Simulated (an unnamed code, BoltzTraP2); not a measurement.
## HfPbS3 (invented, started as perovskite): band edges, effective masses and transport

Wanted: the gap, valleys, effective masses and constant-relaxation-time transport of HfPbS3 (invented, started as perovskite).

Calculated with the unnamed code; DFT PBE, scalar-relativistic, plane waves, PAW.

This is a report of a sequence of runs, with most program output left out.

### 1. The structure

It takes space group Pm-3m (No. 221, cubic). Conventional cell: a = 5.100 Å, b = 5.100 Å, c = 5.100 Å, α = 90.00°, β = 90.00°, γ = 90.00°. Nearest to Pb lie 12 S at 3.61 Å. Hf has 6 S at 2.55 Å nearest. Nearest to S lie 2 Hf at 2.55 Å. Farther neighbours and most contacts between anions are not listed.

### 2. A first look on a coarse mesh

A coarse mesh with broad smearing shows cheaply whether there is a gap and how far the cell is from rest. The later settings follow from it.

Contents of input.yaml:

```yaml
crystal:
  lattice:
    - [5.1, 0.0, 0.0]
    - [0.0, 5.1, 0.0]
    - [0.0, 0.0, 5.1]
  atoms:
    - { symbol: Pb, position: [0.0, 0.0, 0.0] }
    - { symbol: Hf, position: [0.5, 0.5, 0.5] }
    - { symbol: S, position: [0.5, 0.5, 0.0] }
    - { symbol: S, position: [0.5, 0.0, 0.5] }
    - { symbol: S, position: [0.0, 0.5, 0.5] }
kpoints:
  mp_grid: { grid: [4, 4, 4] }
hamiltonian:
  xc: pbe
scf:
  occupations: { method: gaussian, width: 0.1 }
output:
  forces: true
  stress: true
  eigenvalues: true
```

Command:

```bash
$ dft run input.yaml --threads 4 --pin off --max-ram 9216MiB --backend cpu --events-out ev --progress --plain --runs-dir out
```

Elapsed: 2.1 s, on 4 threads of Intel Xeon Platinum 8488C (Sapphire Rapids), shared host; peak memory 0.52 GiB; 3.9 s of CPU time.

A gap read on the k-mesh alone can miss the band edges.

Numbers from this step:

| Quantity | Value |
| --- | --- |
| free energy | -30338.3824 eV |
| pressure | -5.048 GPa |
| energy per atom | -6067.6765 eV |
| volume per atom | 26.53 Å³ |
| VBM k | -0.5, -0.5, -0.5 |
| CBM k | 0, 0, -0.5 |
| gap on the ground-state mesh | 0.7018 eV |
| direct gap on the ground-state mesh | 1.000 eV |

The cell starts stretched (-5.0 GPa), and the mesh shows a gap of 0.70 eV.

### 3. Relaxation

Gaps and masses hang on the geometry, which is therefore relaxed at this level first.

input.yaml, the sections that differ from step 2:

```yaml
kpoints:
  mp_grid: { grid: [6, 6, 6] }
scf:
  occupations: { method: gaussian, width: 0.02 }
output:
  forces: true
  stress: true
  eigenvalues: true
  write_density: true
  write_potential: true
  elf: true
  volumetric_format: npy
relax:
  adjacent_minimum: "off"
  f_tol: 0.005
  max_steps: 80
  cell: { stress_tol: 0.05 }
# crystal, hamiltonian: as in step 2
```

Run time: 9.3 s. Hardware: 4 threads; peak memory 0.59 GiB.

The steps of the relaxation:

| step | energy less that of the first step (eV) | largest force component (eV/Å) | pressure (GPa) | volume (Å³) |
| --- | --- | --- | --- | --- |
| 1 | 0.0000 | 0.0000 | -5.12 | 132.65 |
| 2 | -0.1464 | 0.0000 | 2.38 | 119.22 |
| 3 | -0.1708 | 0.0000 | -0.29 | 123.17 |
| 4 | -0.1713 | 0.0000 | -0.01 | 122.73 |
| 5* | -0.1702 | 0.0000 | -0.01 | 122.73 |

Relaxation steps marked * repeat the geometry before them on a plane-wave basis chosen anew for their cell, so energy and pressure can jump there.

Forces are held to the 48 operations that the run works with; a distortion that breaks them can't arise in this run.

| conventional cell, symmetrised | before | after | change |
| --- | --- | --- | --- |
| a (Å) | 5.100 | 4.970 | -2.6 % |
| b (Å) | 5.100 | 4.970 | -2.6 % |
| c (Å) | 5.100 | 4.970 | -2.6 % |
| volume (Å³/atom) | 26.53 | 24.55 | -7.5 % |

Final coordinates:

```cif
data_structure
_symmetry_space_group_name_H-M 'P 1'
_symmetry_Int_Tables_number 1
_cell_length_a 4.9696
_cell_length_b 4.9696
_cell_length_c 4.9696
_cell_angle_alpha 90.000
_cell_angle_beta 90.000
_cell_angle_gamma 90.000
_cell_volume 122.73
loop_
_atom_site_label
_atom_site_type_symbol
_atom_site_fract_x
_atom_site_fract_y
_atom_site_fract_z
_atom_site_occupancy
Pb1 Pb 0.00000 0.00000 0.00000 1
Hf2 Hf 0.50000 0.50000 0.50000 1
S3 S 0.50000 0.50000 0.00000 1
S4 S 0.50000 0.00000 0.50000 1
S5 S 0.00000 0.50000 0.50000 1
```

Numbers from this step:

- free energy: -30338.5804 eV
- pressure: -0.01461 GPa
- energy per atom: -6067.7161 eV
- volume per atom: 24.55 Å³
- gap on the ground-state mesh: 0.7173 eV
- direct gap on the ground-state mesh: 0.9921 eV

Valence density in the ac plane at fractional y = 0.500, with atoms of Hf and S within 0.2 Å of it. It is the smooth field of the valence electrons, not physical close to the nuclei.

Ten steps, logarithmic in the rise over the least value, from '0' (0 e/Å³) to '9' (28 e/Å³), each cell a mean:
```
00002332321000
00001233321000
00000122210000
11100122210011
32211366521123
23322689842233
13323699852232
33212578631233
22111244311112
11000122110001
00001223210000
00001333321000
00002321321000
```
Columns run along a (5.0 Å), rows up along c (5.0 Å). Atoms in or near the plane, at fractional coordinates: Hf at (0.50, 0.50), S at (0.50, 0.00), S at (0.00, 0.50).

Electrostatic potential energy in the ac plane at fractional y = 0.500, with atoms of Hf and S within 0.2 Å of it. With pseudopotentials it is smooth inside the atoms' cores, unlike the true potential.

Values in eV, 13 rows by 14 columns, each cell a mean:
```
 13  13  13  12   6 -18 -27 -25 -27  -5  10  13  13  13
 13  13  13  12  10   0 -14 -18  -9   6  11  13  13  13
 12  13  13  12  10   7   3   2   5   9  11  13  13  12
  6   8  11  11   8   2  -3  -4  -1   5   9  11  10   7
-19  -9   4   7   2 -12 -24 -26 -20  -5   5   7  -1 -15
-24 -26  -7   4  -5 -26 -31 -30 -32 -17   1   2 -17 -27
-20 -27 -10   3  -7 -28 -30 -27 -32 -19   0   0 -20 -25
-26 -20  -1   6  -2 -20 -30 -31 -28 -11   3   5  -9 -25
 -4   2   8   9   5  -4 -13 -15  -9   1   7   9   6  -1
 11  11  12  12  10   6   3   2   4   8  11  12  12  11
 13  13  13  13  10   5  -3  -5   0   8  12  13  13  13
 13  13  13  12   8 -10 -25 -27 -21   0  10  13  13  13
 13  13  13  12   4 -22 -24 -19 -28  -9   9  13  13  13
```
Columns run along a (5.0 Å; values clipped at the 3rd and 97th percentile), rows up along c (5.0 Å). Atoms in or near the plane, at fractional coordinates: Hf at (0.50, 0.50), S at (0.50, 0.00), S at (0.00, 0.50).

ELF in the ac plane at fractional y = 0.500, with atoms of Hf and S within 0.2 Å of it. It is the smooth field of the valence electrons, not physical close to the nuclei.

Ten even steps from '_' (0.02) to '@' (0.85), each cell a mean:
```
____..**@@@@++--##@@%%==____
..____--%%@@@@@@@@@@**..____
++==::..==**######++::..::++
@@%%**::....::--::....==##@@
@@@@@@++..==##%%**::::##@@@@
--##@@**::%%@@@@@@++--%%@@++
__**@@**--%%@@@@@@**--%%@@--
**@@@@++::**@@@@%%--::%%@@%%
@@@@%%==..::==++--....**@@@@
%%**--..::--======--..::++##
::....::**@@@@@@@@%%==....::
____..++@@@@%%##@@@@##--____
____::**@@@@::__**@@%%==____
```
Columns run along a (5.0 Å), rows up along c (5.0 Å). Atoms in or near the plane, at fractional coordinates: Hf at (0.50, 0.50), S at (0.50, 0.00), S at (0.00, 0.50).

### 4. Tight relaxation

The runs that follow take small differences, which need a base closer to rest than an ordinary relaxation gives.

Contents of input.yaml:

```yaml
crystal:
  lattice:
    - [4.9695757804, 0.0, 0.0]
    - [0.0, 4.9695757804, 0.0]
    - [0.0, 0.0, 4.9695757804]
  atoms:
    - { symbol: Pb, position: [0.0, 0.0, 0.0] }
    - { symbol: Hf, position: [0.5, 0.5, 0.5] }
    - { symbol: S, position: [0.5, 0.5, 0.0] }
    - { symbol: S, position: [0.5, 0.0, 0.5] }
    - { symbol: S, position: [0.0, 0.5, 0.5] }
kpoints:
  mp_grid: { grid: [6, 6, 6] }
hamiltonian:
  xc: pbe
scf:
  occupations: { method: fixed }
output:
  forces: true
  stress: true
  eigenvalues: true
relax:
  adjacent_minimum: "off"
  f_tol: 0.001
  max_steps: 60
  cell: { stress_tol: 0.01 }
```

Run time: 5.1 s. Hardware: 4 threads; peak memory 0.57 GiB.

Little changed from the start: no atom moved by 0.005 Å and no cell edge by 0.1 %.

Numbers from this step:

* pressure: 0.004529 GPa
* volume per atom: 24.54 Å³
* direct gap on the ground-state mesh: 0.9920 eV

### 5. Bands over the whole zone

A mesh of 10×10×10 points at fixed density shows where the extrema lie and feeds the interpolation.

Contents of input.yaml:

```yaml
crystal:
  lattice:
    - [4.9691662789, 0.0, 0.0]
    - [0.0, 4.9691662789, 0.0]
    - [0.0, 0.0, 4.9691662789]
  atoms:
    - { symbol: Pb, position: [0.0, 0.0, 0.0] }
    - { symbol: Hf, position: [0.5, 0.5, 0.5] }
    - { symbol: S, position: [0.5, 0.5, 0.0] }
    - { symbol: S, position: [0.5, 0.0, 0.5] }
    - { symbol: S, position: [0.0, 0.5, 0.5] }
kpoints:
  mp_grid: { grid: [6, 6, 6] }
  band_path:
    path:
      - [[0.0, 0.0, 0.0], [0.0, 0.5, 0.0], [0.5, 0.5, 0.0], [0.0, 0.0, 0.0], [0.5, 0.5, 0.5], [0.0, 0.5, 0.0]]
      - [[0.5, 0.5, 0.5], [0.5, 0.5, 0.0]]
    npoints: 8
hamiltonian:
  xc: pbe
scf:
  occupations: { method: gaussian, width: 0.01 }
  n_extra_bands: 11
output:
  eigenvalues: true
  boltztrap: { nscf_kmesh: [10, 10, 10] }
checkpoint:
  read: start.run
  write: ck
  compress: false
  write_wavefunctions: false
  write_every: 100000
```

The job ended after 4.1 s (4 threads; peak memory 0.54 GiB).

Numbers from this step:

* free energy: -30338.5806 eV
* gap on the ground-state mesh: 0.7174 eV

The electronic bands at the labelled points (eV, zero at the Fermi level of the run; v1 is the highest filled band, c1 the lowest empty one):

| point | v4 | v3 | v2 | v1 | c1 | c2 | c3 | c4 |
| --- | --- | --- | --- | --- | --- | --- | --- | --- |
| Γ | -1.57 | -1.18 | -1.18 | -1.18 | 0.46 | 0.46 | 0.46 | 2.98 |
| halfway | -2.00 | -1.79 | -1.21 | -1.21 | 0.50 | 1.53 | 1.76 | 1.76 |
| X | -1.98 | -1.74 | -1.10 | -1.10 | 0.36 | 0.54 | 1.88 | 1.88 |
| halfway | -2.34 | -2.27 | -1.94 | -1.04 | 1.22 | 1.38 | 1.84 | 2.14 |
| M | -2.91 | -2.91 | -2.60 | -0.36 | 0.63 | 2.31 | 2.31 | 3.07 |
| halfway | -2.32 | -1.89 | -1.72 | -1.19 | 1.17 | 1.63 | 1.88 | 1.89 |
| Γ | -1.57 | -1.18 | -1.18 | -1.18 | 0.46 | 0.46 | 0.46 | 2.98 |
| halfway | -2.85 | -1.35 | -1.35 | -1.03 | 0.42 | 1.82 | 1.82 | 2.53 |
| R | -4.25 | -0.36 | -0.36 | -0.36 | 2.17 | 2.17 | 2.17 | 4.78 |
| halfway | -3.50 | -1.47 | -1.17 | -0.89 | 1.15 | 1.32 | 2.08 | 3.02 |
| X | -1.98 | -1.74 | -1.10 | -1.10 | 0.36 | 0.54 | 1.88 | 1.88 |
| jump to R | -4.25 | -0.36 | -0.36 | -0.36 | 2.17 | 2.17 | 2.17 | 4.78 |
| halfway | -3.67 | -1.15 | -1.15 | -0.36 | 1.50 | 1.90 | 1.90 | 4.01 |
| M | -2.91 | -2.91 | -2.60 | -0.36 | 0.63 | 2.31 | 2.31 | 3.07 |

The path shows an indirect gap of 0.72 eV (valence top at R, conduction bottom at X). The least direct gap is 0.99 eV.

### 6. Search between mesh points

An extremum need not lie on a mesh point. Small steps around each candidate give slope and curvature, and a Newton step moves towards the true extremum.

input.yaml, the sections that differ from step 5:

```yaml
kpoints:
  mp_grid: { grid: [6, 6, 6] }
output:
  eigenvalues: true
  eigenstates:
    kpoints:
      - [0.2, 0.2, 0.3]
      - [0.25, 0.2, 0.3]
      - [0.2, 0.25, 0.3]
      - [0.2, 0.2, 0.35]
      - [0.235355339, 0.235355339, 0.3]
      - [0.235355339, 0.164644661, 0.3]
      - [0.235355339, 0.2, 0.335355339]
      - [0.235355339, 0.2, 0.264644661]
      - [0.2, 0.235355339, 0.335355339]
      - [0.2, 0.235355339, 0.264644661]
      - [0.15, 0.2, 0.3]
      - [0.2, 0.15, 0.3]
      - [0.2, 0.2, 0.25]
      - [0.164644661, 0.164644661, 0.3]
      - [0.164644661, 0.235355339, 0.3]
      - [0.164644661, 0.2, 0.264644661]
      - [0.164644661, 0.2, 0.335355339]
      - [0.2, 0.164644661, 0.264644661]
      - [0.2, 0.164644661, 0.335355339]
# crystal, hamiltonian, scf, checkpoint: as in step 5
```

Wall time 2 s (4 threads); peak memory 0.53 GiB; 6.5 s of CPU time.

### 7. Locating the extrema

input.yaml, the sections that differ from step 6:

```yaml
output:
  eigenvalues: true
  eigenstates:
    kpoints:
      - [0.241208843, 0.241208843, 0.252791288]
      - [0.25787551, 0.241208843, 0.252791288]
      - [0.241208843, 0.25787551, 0.252791288]
      - [0.241208843, 0.241208843, 0.269457955]
      - [0.252993956, 0.252993956, 0.252791288]
      - [0.252993956, 0.22942373, 0.252791288]
      - [0.252993956, 0.241208843, 0.264576401]
      - [0.252993956, 0.241208843, 0.241006175]
      - [0.241208843, 0.252993956, 0.264576401]
      - [0.241208843, 0.252993956, 0.241006175]
      - [0.224542177, 0.241208843, 0.252791288]
      - [0.241208843, 0.224542177, 0.252791288]
      - [0.241208843, 0.241208843, 0.236124622]
      - [0.22942373, 0.22942373, 0.252791288]
      - [0.22942373, 0.252993956, 0.252791288]
      - [0.22942373, 0.241208843, 0.241006175]
      - [0.22942373, 0.241208843, 0.264576401]
      - [0.241208843, 0.22942373, 0.241006175]
      - [0.241208843, 0.22942373, 0.264576401]
# crystal, kpoints, hamiltonian, scf, checkpoint: as in step 6
```

The job ended after 1.9 s (4 threads; peak memory 0.54 GiB; 6.2 s of CPU time).

### 8. Effective masses

The curvature is taken from levels at small steps around each extremum, in 13 directions and at two step lengths.

input.yaml, the sections that differ from step 7:

```yaml
output:
  eigenvalues: true
  eigenstates:
    kpoints:
      - [0.0, 0.0, -0.5]
      - [0.006326939, 0.0, -0.5]
      - [0.0, 0.006326939, -0.5]
      - [0.0, 0.0, -0.493673061]
      - [0.004473821, 0.004473821, -0.5]
      - [0.004473821, -0.004473821, -0.5]
      - [0.004473821, 0.0, -0.495526179]
      - [0.004473821, 0.0, -0.504473821]
      [... 204 more points cut here ...]
# crystal, kpoints, hamiltonian, scf, checkpoint: as in step 7
```

It took 10 s on 4 threads; peak memory 0.79 GiB.

Numbers from this step:

```
gap                             : 0.7174 eV
least direct gap at the extrema : 1.440 eV
```

Principal masses from central differences at 0.008 and 0.03 1/Å; none where several bands meet, where no mass tensor could be fitted or where the gap at the point is too small for a parabola. Band extrema:

| band | point | k1 | k2 | k3 | valleys in the zone | degeneracy | E - E_VBM (eV) | direct gap there (eV) | m1 (m_e) | m2 (m_e) | m3 (m_e) | DOS mass of one valley (m_e) | conductivity mass (m_e) | non-parabolicity (1/eV) |
| --- | --- | --- | --- | --- | --- | --- | --- | --- | --- | --- | --- | --- | --- | --- |
| conduction | X | 0 | 0 | -0.5 | 3 | 1 | 0.7174 | 1.463 | 0.233 | 0.246 | 0.246 | 0.242 | 0.242 | - |
| conduction | Γ | 0 | 0 | 0 | 1 | 3 | 0.8183 | 1.641 | - | - | - | - | - | - |
| conduction | Γ-R 0.51 | 0.2536 | 0.2536 | 0.2526 | 8 | 1 | 0.7752 | 1.44 | 0.229 | 0.301 | 0.304 | 0.276 | 0.274 | - |
| valence | R | -0.5 | -0.5 | -0.5 | 1 | 3 | 0 | 2.525 | - | - | - | - | - | - |

Cartesian directions of the cell. Directional masses, by row:

| band | point | branch from the edge | offset from the edge (eV) | m along 100 (m_e) | m along 010 (m_e) | m along 001 (m_e) | m along 110 (m_e) | m along 101 (m_e) | m along 011 (m_e) | m along 111 (m_e) |
| --- | --- | --- | --- | --- | --- | --- | --- | --- | --- | --- |
| conduction | X | 1 | 0 | 0.246 | 0.246 | 0.233 | 0.247 | 0.239 | 0.239 | 0.242 |
| conduction | Γ | 1 | 0 | 8.54 | 8.54 | 8.54 | 0.39 | 0.39 | 0.39 | 0.296 |
| conduction | Γ | 2 | 0 | 0.181 | 0.181 | 0.181 | 0.328 | 0.328 | 0.328 | 0.259 |
| conduction | Γ | 3 | 0 | 0.181 | 0.181 | 0.181 | 0.182 | 0.182 | 0.182 | 0.259 |
| conduction | Γ-R 0.51 | 1 | 0 | 0.274 | 0.274 | 0.273 | 0.249 | 0.25 | 0.25 | 0.229 |
| valence | R | 1 | 0 | - | - | - | 1.57 | 1.57 | 1.57 | 1.18 |
| valence | R | 2 | 0 | 0.532 | 0.532 | 0.532 | 0.798 | 0.798 | 0.798 | 0.686 |
| valence | R | 3 | 0 | 0.532 | 0.532 | 0.532 | 0.533 | 0.533 | 0.533 | 0.686 |

The band alignment (eV, zero at the valence-band maximum):

|  | energy (eV) |
| --- | --- |
| conduction X | 0.72 |
| conduction Γ | 0.82 |
| conduction Γ | 0.82 |
| conduction Γ | 0.82 |
| conduction Γ-R 0.51 | 0.78 |
| valence R | 0.00 |
| valence R | 0.00 |
| valence R | 0.00 |

The refined gap is 0.717 eV, within a few meV of the value on the ground-state mesh. The valence top is threefold here, which spin–orbit coupling would split.

(Continued in part 2 of 2.)

[Launcher and loader lines and one remark on files are left out of these logs.]

[Logs are printed without paths, hosts, clocks, repeated set-up lines and the standing remarks that a program may print on its own settings, such as how far it seeks lower states.]

[Hosts, paths, dates, database ids (printed as entryN), source tags and the programs' standing remarks are cut or masked in the printed files.]
